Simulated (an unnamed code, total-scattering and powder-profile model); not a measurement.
# Co₂AgS₂: what the settings do to G(r)

Space group I4/mmm (no. 139), a = 3.4668 Å, c = 12.1509 Å.

```
site  atom    x    y       z
  2a    Ag    0    0       0
  4d    Co  1/2    0     1/4
  4e     S  1/2  1/2  0.1406
```

The structure is made up (other elements in a known structure type) and was relaxed with DFT (PBEsol) in that symmetry; it need not be stable.

G(r) = 4πr[ρ(r) − ρ₀] is calculated in real space: each pair gives a Gaussian of variance (Ui + Uj)(1 − δ₂/r² + Qbroad²r²) and weight bi bj/⟨b⟩², damped by exp(−(Qdamp r)²/2) and cut at Qmax. Base settings: neutron weights, Uiso Ag 0.0103, Co 0.011, S 0.0136 Å², Qmax 30 Å⁻¹, Qdamp 0.01 Å⁻¹, Qbroad 0.02 Å⁻¹, δ₂ 0 Å², r up to 8.0 Å.

Maxima of clear prominence from the shortest distance on (24 at most), r in Å (G in Å⁻²): 2.20 (0.7), 2.99 (1.7), 3.48 (4.6), 4.11 (-0.8), 4.92 (4.3), 5.69 (1.8), 6.53 (1.3), 6.95 (0.8), 7.76 (3.5).

Change: Qmax removed.

Maxima: 2.20 (0.7), 2.99 (1.7), 3.48 (4.6), 4.11 (-0.8), 4.92 (4.3), 5.69 (1.8), 6.53 (1.3), 6.95 (0.8), 7.76 (3.5). Against the base, the maximum nearest 2.20 Å goes from 0.7 to 0.7 Å⁻² (shells may merge or split there), the r.m.s. of G beyond 5.6 Å goes from 1.64 to 1.64 and the largest change of G is +0.0 Å⁻², at 7.2 Å. Qmax sets the resolution: a lower cut widens all peaks alike and adds ripples of period 2π/Qmax.

Change: Qmax to 16.

Maxima: 2.20 (0.7), 2.98 (1.7), 3.49 (4.5), 4.08 (-0.8), 4.92 (4.2), 5.69 (1.7), 6.52 (1.2), 6.96 (0.7), 7.76 (3.4). Against the base, the maximum nearest 2.20 Å goes from 0.7 to 0.7 Å⁻² (shells may merge or split there), the r.m.s. of G beyond 5.6 Å goes from 1.64 to 1.63 and the largest change of G is +0.1 Å⁻², at 3.6 Å. Qmax sets the resolution: a lower cut widens all peaks alike and adds ripples of period 2π/Qmax.

Change: the radiation to x-rays.

Maxima: 2.25 (0.9), 2.99 (0.4), 3.48 (5.5), 4.10 (-1.0), 4.92 (5.7), 5.63 (0.3), 6.03 (0.4), 6.53 (0.8), 6.96 (2.5), 7.76 (4.3). Against the base, the maximum nearest 2.20 Å goes from 0.7 to 0.9 Å⁻² (shells may merge or split there), the r.m.s. of G beyond 5.6 Å goes from 1.64 to 1.77 and the largest change of G is +1.7 Å⁻², at 7.0 Å. Distances stay, weights change with bi bj.

Change: Qdamp to 0.08.

Maxima: 2.20 (0.7), 2.99 (1.6), 3.48 (4.5), 4.11 (-0.8), 4.92 (4.0), 5.69 (1.6), 6.53 (1.1), 6.95 (0.7), 7.76 (2.9). Against the base, the maximum nearest 2.20 Å goes from 0.7 to 0.7 Å⁻² (shells may merge or split there), the r.m.s. of G beyond 5.6 Å goes from 1.64 to 1.39 and the largest change of G is -0.6 Å⁻², at 7.8 Å. Qdamp scales G by exp(−(Qdamp r)²/2), so it lowers the near peaks least.

**Question.** One more setting was changed from the base, and the maxima became 2.19 (2.1), 2.99 (2.6), 3.49 (5.7), 4.10 (-0.6), 4.92 (4.8), 5.69 (1.9), 6.53 (1.4), 6.95 (0.9), 7.76 (3.7). Which, and how?

Against the base, the maximum nearest 2.20 Å goes from 0.7 to 2.1 Å⁻² (shells may merge or split there), the r.m.s. of G beyond 5.6 Å goes from 1.64 to 1.70 and the largest change of G is +1.3 Å⁻², at 2.2 Å. The change: δ₂ to 3. δ₂ narrows mostly the nearest peaks, as correlated motion does.

Measured cost of a run of the study that this comes from (unnamed code, cell relaxation, PBEsol, spin-polarised, Co2AgS2, 5 atoms, k-mesh 11×11×11, cutoff 420 eV): 2.3 min on 4 threads of Arm Neoverse V1, shared host.

[Logs are printed without paths, hosts, clocks, repeated set-up lines and the standing remarks that a program may print on its own settings, such as how far it seeks lower states.]

[A formula made up here can match a known compound.]
